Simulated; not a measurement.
# How the conductance of Ti/MgO/Al changes with thickness

How fast does the current through Ti/MgO/Al fall with each added layer? The lower electrode is Ti hcp(0001), the upper one Al fcc(111); the barrier is MgO rock salt(111) (O and Mg faces). In the first transport cell, after relaxation, the nearest pair of electrode and barrier is Ti–O at 1.83 Å, along the normal, at the lower face and Al–Mg at 2.95 Å, at a slant, at the upper one. All share a net of side 2.93 Å, which strains the lower electrode by +0.0 %, the upper one by +2.6 % and the barrier by -2.5 %, against typed lattice constants near PBE's. The first steps treat the bulk electrodes alone.

Main program and level: unnamed code; PBE DFT, plane waves, PAW files, in the first sound run; inputs show where later runs differ.

## Step 1: The structure

The structure is hexagonal, space group P6_3/mmc (No. 194). Conventional cell: a = 2.930 Å, b = 2.930 Å, c = 4.650 Å, α = 90.00°, β = 90.00°, γ = 120.00°. Ti has 12 Ti at 2.88 to 2.93 Å nearest.

As a file:

```cif
data_structure
_symmetry_space_group_name_H-M 'P6_3/mmc'
_symmetry_Int_Tables_number 194
_cell_length_a 2.9300
_cell_length_b 2.9300
_cell_length_c 4.6500
_cell_angle_alpha 90.000
_cell_angle_beta 90.000
_cell_angle_gamma 120.000
_cell_volume 34.57
loop_
_atom_site_label
_atom_site_type_symbol
_atom_site_symmetry_multiplicity
_atom_site_Wyckoff_symbol
_atom_site_fract_x
_atom_site_fract_y
_atom_site_fract_z
_atom_site_occupancy
Ti1 Ti 2 d 0.33333 0.66667 0.75000 1
```

## Step 2: The strained electrode, 2 atoms, electrode Ti hcp(0001)

The electrode is held to the junction's net and relaxed along the normal; its spacing is used for the ideal lead layers.

input.yaml reads:

```yaml
crystal:
  lattice:
    - [2.93, 0.0, 0.0]
    - [-1.465, 2.5374544331, 0.0]
    - [0.0, 0.0, 4.65]
  atoms:
    - { symbol: Ti, position: [0.0, 0.0, 0.0] }
    - { symbol: Ti, position: [0.3333333333, 0.6666666667, 0.5] }
kpoints:
  mp_grid: { grid: [18, 18, 7] }
scf:
  occupations: { method: fermi_dirac, width: 0.1 }
  max_iter: 150
hamiltonian:
  xc: pbe
relax:
  f_tol: 0.01
  max_steps: 40
  cell: { fix: [a, b, angles] }
```

On the command line:

```bash
$ dft run input.yaml --threads 4 --pin off --max-ram 12288MiB --backend cpu --events-out ev --progress --plain --runs-dir out
```

Numbers of over 12 decimals in the logs are rounded to 6 here.

Output:

```text
Engine: dft, x86_64-unknown-linux-gnu
Pseudopotentials: kind: paw
Pseudopotential: Ti, paw, valence charge 12, recommended cutoff 420 eV (normal), Ti.paw
Functional definition: PBE
  parameter kappa = 0.804
  parameter beta = 0.066725
  exchange = pbe_x(kappa = kappa, mu = beta*pi^2/3)
  correlation = pbe_c(beta = beta)
Crystal: 2 atoms, lattice volume = 34.572 Å³
Basis set: ecut = 420 eV, 687 PW (Γ), exchange–correlation on 40×40×64 points (8 copies of the dense FFT grid, shifted against one another)
Bands: 16, of which v1, the nominal top of the filled ones, is band 12 counted from 1 (11 counted from 0)
Symmetry: 24 space group operations
Space group: P63/mmc (ITA 194), of the structure as read, at distance tolerance 3.3e-5 Å
k-points: 148 of 2268
Non-local potential: Ti, projectors of the file, l = 0: 3, l = 1: 2, l = 2: 3, l = 3: 1
PAW form: soft (Blöchl's): semilocal exchange-correlation on the pseudo side does not see the compensation charge
PAW one-centre angular grid: Ti, 590 points (default); XC on 64 Gauss nodes
Initial density: superposition of atomic densities (neutral atoms: chi_scale 0, normalization atom), corrected by the library's trained network
Initial wavefunctions: pseudopotential atomic-orbital guess
Functional: x = pbe(κ = 0.804, μ = 0.219515), c = pbe(β = 0.066725)
SCF iter   1: F=—  HF=-4999.369218 eV  |F-HF|=—  |Δ(HF+E_count)|=         —  Δρ=4.17e-3  dr2=2.66e-3  ethr=1.77e-3  ⟨swp⟩=3.6  Hψ=9533  notcnv=0
preconditioner: auto → none  [metal: Δε(μ)=0.004 eV  Ē_g=2.849 eV  σ=0.100 eV  W_gap=0.01  n_scr=8 (ndim 8)  ℏωp=17.9 eV  f_vac=0.000  D(μ)=2.19/eV (n_scr^D=22)  sad-step TF]
SCF iter   2: F=—  HF=-4999.368698 eV  |F-HF|=—  |Δ(HF+E_count)|=   5.20e-4  Δρ=2.17e-3  dr2=7.88e-4  ethr=1.11e-5  ⟨swp⟩=1.0  Hψ=3561  notcnv=0
SCF iter   3: F=—  HF=-4999.368907 eV  |F-HF|=—  |Δ(HF+E_count)|=   2.09e-4  Δρ=2.56e-4  dr2=9.63e-6  ethr=3.28e-6  ⟨swp⟩=2.4  Hψ=3466  notcnv=0
SCF iter   4: F=—  HF=-4999.368929 eV  |F-HF|=—  |Δ(HF+E_count)|=   2.17e-5  Δρ=7.72e-5  dr2=1.78e-6  ethr=4.01e-8  ⟨swp⟩=2.2  Hψ=3965  notcnv=0
iter 5 did not close the SCF: its close was put off for the readings that it lacked (scf_convergence_deferred on its scf_iter line)
SCF iter   5: F=-4999.368928 eV  HF=-4999.368928 eV  |F-HF|=2.83e-9  |Δ(HF+E_count)|=   5.37e-7  Δρ=9.09e-6  dr2=1.75e-8  ethr=7.41e-9  ⟨swp⟩=2.2  Hψ=3796  notcnv=0
SCF iter   6: F=-4999.368928 eV  HF=-4999.368928 eV  |F-HF|=9.09e-12  |Δ(HF+E_count)|=   7.01e-9  Δρ=7.11e-7  dr2=1.03e-10  ethr=7.28e-11  ⟨swp⟩=1.9  Hψ=7194  notcnv=0
SCF 1 converged in 6 iterations: F = -4999.368928 eV  dr2 = 1.03e-10
  greatest PAW one-centre occupation: 0.999 electrons in one spin orbital (limit 2), on the Ti atom at site 1 (counted from 0), in its partial waves of l = 0
relax step   1: F+E_penalty+E_count = -4999.36892825 eV  Δ(F+E_penalty+E_count) = +0.000e0 eV  max|allowed force component| = 1.018e-16 eV/Å  Δτ_max = 0.0000 Å  P = +0.841 GPa  Ω = 34.572 Å³  fix = [a, b, alpha, beta, gamma]  reactions: a +0.921, b +0.921 GPa  (6 SCF iters, dr2 threshold 1.00e-7 eV, accepted)
Crystal: 2 atoms, lattice volume = 34.747 Å³
Initial density: handed on by an earlier stage of this run
Initial wavefunctions: those handed on with the density
iter 1 solved again at ethr=5.50e-8 eV; its pass at ethr=3.10e-3 eV (dr2=1.32e-5 eV) is discarded
SCF iter   1: F=—  HF=-4999.369109 eV  |F-HF|=—  |Δ(HF+E_count)|=         —  Δρ=2.74e-4  dr2=2.02e-5  ethr=5.50e-8  ⟨swp⟩=2.3  Hψ=16039  notcnv=0
preconditioner: auto → none  [metal: Δε(μ)=0.007 eV  Ē_g=2.829 eV  σ=0.100 eV  W_gap=0.02  n_scr=8 (ndim 8)  ℏωp=17.8 eV  f_vac=0.000  D(μ)=2.24/eV (n_scr^D=22)]
SCF iter   2: F=—  HF=-4999.369134 eV  |F-HF|=—  |Δ(HF+E_count)|=   2.51e-5  Δρ=1.12e-4  dr2=1.62e-6  ethr=5.50e-8  ⟨swp⟩=3.0  Hψ=4852  notcnv=0
iter 3 did not close the SCF: its close was put off for the readings that it lacked (scf_convergence_deferred on its scf_iter line)
SCF iter   3: F=-4999.369135 eV  HF=-4999.369135 eV  |F-HF|=8.77e-8  |Δ(HF+E_count)|=   6.88e-7  Δρ=3.18e-5  dr2=1.21e-7  ethr=6.73e-9  ⟨swp⟩=2.1  Hψ=2984  notcnv=0
iter 4 did not close the SCF: its close was put off for the readings that it lacked (scf_convergence_deferred on its scf_iter line)
SCF iter   4: F=-4999.369135 eV  HF=-4999.369135 eV  |F-HF|=1.18e-9  |Δ(HF+E_count)|=   1.13e-7  Δρ=3.66e-6  dr2=2.39e-9  ethr=5.05e-10  ⟨swp⟩=2.0  Hψ=2933  notcnv=0
iter 5 did not close the SCF: its close was put off for the readings that it lacked (scf_convergence_deferred on its scf_iter line)
SCF iter   5: F=-4999.369135 eV  HF=-4999.369135 eV  |F-HF|=3.00e-11  |Δ(HF+E_count)|=   1.54e-9  Δρ=4.50e-7  dr2=4.98e-11  ethr=9.97e-12  ⟨swp⟩=2.1  Hψ=3149  notcnv=0
SCF iter   6: F=-4999.369135 eV  HF=-4999.369135 eV  |F-HF|=9.09e-13  |Δ(HF+E_count)|=  1.64e-11  Δρ=5.37e-8  dr2=3.15e-13  ethr=1.00e-12  ⟨swp⟩=1.0  Hψ=5337  notcnv=0
SCF 2 converged in 6 iterations: F = -4999.369135 eV  dr2 = 3.15e-13
relax step   2: F+E_penalty+E_count = -4999.36913506 eV  Δ(F+E_penalty+E_count) = -2.068e-4 eV  max|allowed force component| = 1.295e-16 eV/Å  Δτ_max = 0.0000 Å  P = +0.265 GPa  Ω = 34.747 Å³  energy of the carried Pulay correction = -1.641e-5 eV  fix = [a, b, alpha, beta, gamma]  reactions: a +0.532, b +0.532 GPa  (6 SCF iters, dr2 threshold 2.00e-7 eV, accepted)
Crystal: 2 atoms, lattice volume = 34.697 Å³
iter 1 solved again at ethr=4.68e-9 eV; its pass at ethr=3.10e-3 eV (dr2=1.12e-6 eV) is discarded
SCF iter   1: F=—  HF=-4999.369157 eV  |F-HF|=—  |Δ(HF+E_count)|=         —  Δρ=7.73e-5  dr2=1.63e-6  ethr=4.68e-9  ⟨swp⟩=2.2  Hψ=15517  notcnv=0
preconditioner: auto → none  [metal: Δε(μ)=0.008 eV  Ē_g=2.834 eV  σ=0.100 eV  W_gap=0.02  n_scr=8 (ndim 8)  ℏωp=17.8 eV  f_vac=0.000  D(μ)=2.23/eV (n_scr^D=22)]
iter 2 did not close the SCF: its close was put off for the readings that it lacked (scf_convergence_deferred on its scf_iter line)
SCF iter   2: F=-4999.369182 eV  HF=-4999.369181 eV  |F-HF|=5.11e-8  |Δ(HF+E_count)|=   2.41e-5  Δρ=3.21e-5  dr2=1.32e-7  ethr=4.68e-9  ⟨swp⟩=3.0  Hψ=4869  notcnv=0
iter 3 did not close the SCF: its close was put off for the readings that it lacked (scf_convergence_deferred on its scf_iter line)
SCF iter   3: F=-4999.369182 eV  HF=-4999.369182 eV  |F-HF|=6.79e-9  |Δ(HF+E_count)|=   5.32e-8  Δρ=8.94e-6  dr2=9.64e-9  ethr=5.52e-10  ⟨swp⟩=2.1  Hψ=2974  notcnv=0
iter 4 did not close the SCF: its close was put off for the readings that it lacked (scf_convergence_deferred on its scf_iter line)
SCF iter   4: F=-4999.369182 eV  HF=-4999.369182 eV  |F-HF|=8.73e-11  |Δ(HF+E_count)|=   8.70e-9  Δρ=1.03e-6  dr2=1.96e-10  ethr=4.01e-11  ⟨swp⟩=2.0  Hψ=2934  notcnv=0
iter 5 did not close the SCF: its close was put off for the readings that it lacked (scf_convergence_deferred on its scf_iter line)
SCF iter   5: F=-4999.369182 eV  HF=-4999.369182 eV  |F-HF|=9.09e-13  |Δ(HF+E_count)|=  1.17e-10  Δρ=1.50e-7  dr2=5.01e-12  ethr=1.00e-12  ⟨swp⟩=2.0  Hψ=2963  notcnv=0
SCF iter   6: F=-4999.369182 eV  HF=-4999.369182 eV  |F-HF|=1.82e-12  |Δ(HF+E_count)|=  9.09e-13  Δρ=1.35e-8  dr2=2.36e-14  ethr=1.00e-12  ⟨swp⟩=1.0  Hψ=5328  notcnv=0
SCF 3 converged in 6 iterations: F = -4999.369182 eV  dr2 = 2.36e-14
relax step   3: F+E_penalty+E_count = -4999.36918156 eV  Δ(F+E_penalty+E_count) = -4.650e-5 eV  max|allowed force component| = 7.401e-17 eV/Å  Δτ_max = 0.0000 Å  P = +0.426 GPa  Ω = 34.697 Å³  energy of the carried Pulay correction = -1.178e-5 eV  fix = [a, b, alpha, beta, gamma]  reactions: a +0.641, b +0.641 GPa  (6 SCF iters, dr2 threshold 1.80e-7 eV, accepted)
Initial wavefunctions: pseudopotential atomic-orbital guess (no wavefunctions were taken with the density)
iter 1 solved again at ethr=1.03e-9 eV; its pass at ethr=3.10e-3 eV (dr2=2.48e-7 eV) is discarded
SCF iter   1: F=—  HF=-4999.369169 eV  |F-HF|=—  |Δ(HF+E_count)|=         —  Δρ=5.11e-6  dr2=1.12e-9  ethr=1.03e-9  ⟨swp⟩=3.0  Hψ=16523  notcnv=0
SCF iter   2: F=—  HF=-4999.369193 eV  |F-HF|=—  |Δ(HF+E_count)|=   2.44e-5  Δρ=2.47e-6  dr2=2.38e-10  ethr=4.68e-12  ⟨swp⟩=2.0  Hψ=4403  notcnv=0
SCF iter   3: F=—  HF=-4999.369193 eV  |F-HF|=—  |Δ(HF+E_count)|=   1.56e-9  Δρ=1.01e-6  dr2=3.58e-11  ethr=1.00e-12  ⟨swp⟩=2.7  Hψ=4144  notcnv=0
iter 4 did not close the SCF: its close was put off for the readings that it lacked (scf_convergence_deferred on its scf_iter line)
SCF iter   4: F=-4999.369193 eV  HF=-4999.369193 eV  |F-HF|=0.00e0  |Δ(HF+E_count)|=  3.21e-10  Δρ=1.27e-7  dr2=2.42e-12  ethr=1.00e-12  ⟨swp⟩=1.0  Hψ=2369  notcnv=0
iter 5 did not close the SCF: its close was put off for the readings that it lacked (scf_convergence_deferred on its scf_iter line)
SCF iter   5: F=-4999.369193 eV  HF=-4999.369193 eV  |F-HF|=9.09e-13  |Δ(HF+E_count)|=  1.82e-12  Δρ=2.48e-8  dr2=6.81e-14  ethr=1.00e-12  ⟨swp⟩=1.0  Hψ=2368  notcnv=0
iter 6 did not close the SCF: its close was put off for the readings that it lacked (scf_convergence_deferred on its scf_iter line)
SCF iter   6: F=-4999.369193 eV  HF=-4999.369193 eV  |F-HF|=0.00e0  |Δ(HF+E_count)|=    0.00e0  Δρ=7.06e-9  dr2=9.30e-15  ethr=1.00e-12  ⟨swp⟩=1.0  Hψ=2368  notcnv=0
iter 7 did not close the SCF: its close was put off for the readings that it lacked (scf_convergence_deferred on its scf_iter line)
SCF iter   7: F=-4999.369193 eV  HF=-4999.369193 eV  |F-HF|=0.00e0  |Δ(HF+E_count)|=    0.00e0  Δρ=1.80e-9  dr2=4.05e-16  ethr=1.00e-12  ⟨swp⟩=1.0  Hψ=2368  notcnv=0
SCF iter   8: F=-4999.369193 eV  HF=-4999.369193 eV  |F-HF|=1.82e-12  |Δ(HF+E_count)|=    0.00e0  Δρ=6.38e-10  dr2=6.94e-17  ethr=1.00e-12  ⟨swp⟩=1.0  Hψ=5339  notcnv=0
SCF 4 converged in 8 iterations: F = -4999.369193 eV  dr2 = 6.94e-17
relax step   4: F+E_penalty+E_count = -4999.36919299 eV  Δ(F+E_penalty+E_count) = -1.143e-5 eV  max|allowed force component| = 2.035e-16 eV/Å  Δτ_max = 0.0000 Å  P = +0.426 GPa  Ω = 34.697 Å³  fix = [a, b, alpha, beta, gamma]  reactions: a +0.640, b +0.640 GPa  stress off target by 3.30e-3 GPa on what of the cell is left free  SCF on the basis re-selected at this cell (its energy is not comparable with the rows above)  (8 SCF iters)
basis re-selected at this cell: Δ(F+E_penalty+E_count) = -1.143e-5 eV, ΔP = -0.001 GPa vs the last step (what re-selecting the basis moved, of the pressure what is left beyond the Pulay correction that the steps carried, after the strain that the cell walked since its last selection, with what the two solves' SCF thresholds leave and, on support functions, any second-order correction that the steps lacked; it is no m [...]
SCF converged after 8 iterations
Free energy (F): -4999.369193 eV
Harris-Foulkes:  -4999.369193 eV  (|F-HF|=1.82e-12)
Internal energy: -4999.292254 eV  (E = F + TS)
E sigma→0 (E₀):  -4999.330724 eV
Entropy (-TS):   -0.076938 eV (-38.469 meV/atom)
Fermi energy:    13.377879 eV
--- Per-component energies (eV) ---
  E_band       = -314.259918
  E_kinetic    = 544.848174
  E_local      = -1624.386066  (includes V_loc(G=0)·N_el)
  E_nonlocal   = 16.122929
  E_hartree    = 667.399577
  E_xc         = -194.959677
  E_vxc        = -243.907300  (∫ρ·V_xc dr)
  E_paw        = -2095.150331  (= ΣΔE_a)
  E_vpaw       = -341.737037  (= ΣTr[D̂ρ^β])
  E_aug_tail   = 0.000226  (compensation charges beyond the density's cutoff)
  E_ewald      = -2313.167088
  E_smearing   = -0.076938  (= −TS)
  E_closure    = 0.000000  (closes the sum)
  Σ components = -4999.369193   (vs F -4999.369193, Δ=0.00e0)
--- Forces (eV/Å), atoms counted from 1 ---
  atom   1  Ti    -0.00000000    -0.00000000     0.00000000
  atom   2  Ti     0.00000000     0.00000000     0.00000000
  max |Σ_I F_I| component: 3.70e-17 eV/Å
--- Stress (GPa, compression-positive) ---
        0.640248      -0.000000       0.000000
       -0.000000       0.640248       0.000000
        0.000000       0.000000      -0.003297
  P = ⅓ Tr σ = 0.4257 GPa (4.257 kbar)
--- Band table (eV; the first three rows and the last of 148) ---
  k-point 0: bands = [... 8 lower, 7.2112, 10.7119, 14.1145, 14.1858, 14.1858, 14.2646, 14.6771, 14.6771]
  k-point 1: bands = [... 8 lower, 7.3820, 10.6173, 13.8466, 14.1148, 14.1148, 14.1708, 14.5883, 14.5883]
  k-point 2: bands = [... 8 lower, 7.8742, 10.2308, 13.4446, 13.9204, 14.0321, 14.0321, 14.3848, 14.3848]
  k-point 147: bands = [... 8 lower, 12.1064, 12.1883, 12.3106, 12.3106, 13.2060, 13.2060, 14.9495, 15.2720]
--- Relaxed structure (3 steps of the walk, 3 accepted, 1 SCFs on fresh bases) ---
  F+E_penalty+E_count = -4999.36919299 eV   max|allowed force component| = 2.035e-16 eV/Å   (the final SCF, on the basis selected at the relaxed cell)
  cell:  # Å, volume = 34.6972 Å³
    - [2.930000, 0, 0.0]
    - [-1.465000, 2.537454, 0.0]
    - [0.0, 0.0, 4.666897]
  atoms:
    - { symbol: Ti, position: [9.251858539620023e-18, -5.08852219630634e-17, 0.0] }
    - { symbol: Ti, position: [0.333333, 0.666667, 0.5] }
```

Wall time 3.3 s (4 threads of Intel Xeon Platinum 8488C (Sapphire Rapids), shared host); peak memory 0.45 GiB.

Step by step:

| step | energy less that of the first step (eV) | largest force component (eV/Å) | pressure (GPa) | volume (Å³) |
| --- | --- | --- | --- | --- |
| 1 | 0.0000 | 0.0000 | 0.84 | 34.57 |
| 2 | -0.0002 | 0.0000 | 0.27 | 34.75 |
| 3 | -0.0003 | 0.0000 | 0.43 | 34.70 |
| 4* | -0.0003 | 0.0000 | 0.43 | 34.70 |

Relaxation steps marked * repeat the geometry before them on a plane-wave basis chosen anew for their cell, so energy and pressure can jump there.

Forces are held to the 24 operations that the run works with; a distortion that breaks them can't arise in this run.

| conventional cell, symmetrised | before | after | change |
| --- | --- | --- | --- |
| a (Å) | 2.930 | 2.930 | +0.0 % |
| b (Å) | 2.930 | 2.930 | +0.0 % |
| c (Å) | 4.650 | 4.667 | +0.4 % |
| volume (Å³/atom) | 17.29 | 17.35 | +0.4 % |

The relaxed structure:

```xyz
2
Lattice="2.9300 0.0000 0.0000 -1.4650 2.5375 0.0000 0.0000 0.0000 4.6669" Properties=species:S:1:pos:R:3 pbc="T T T"
Ti    0.0000    0.0000    0.0000
Ti    0.0000    1.6916    2.3334
```

This step gave:

```
free energy  : -4999.3692 eV
Fermi energy : 13.38 eV
pressure     : 0.4257 GPa
```

(Part 1 of 6 ends here.)

[Logs are printed without paths, hosts, clocks, repeated set-up lines and the standing remarks that a program may print on its own settings, such as how far it seeks lower states.]

[Hosts, paths, dates, database ids (printed as entryN), source tags and the programs' standing remarks are cut or masked in the printed files.]
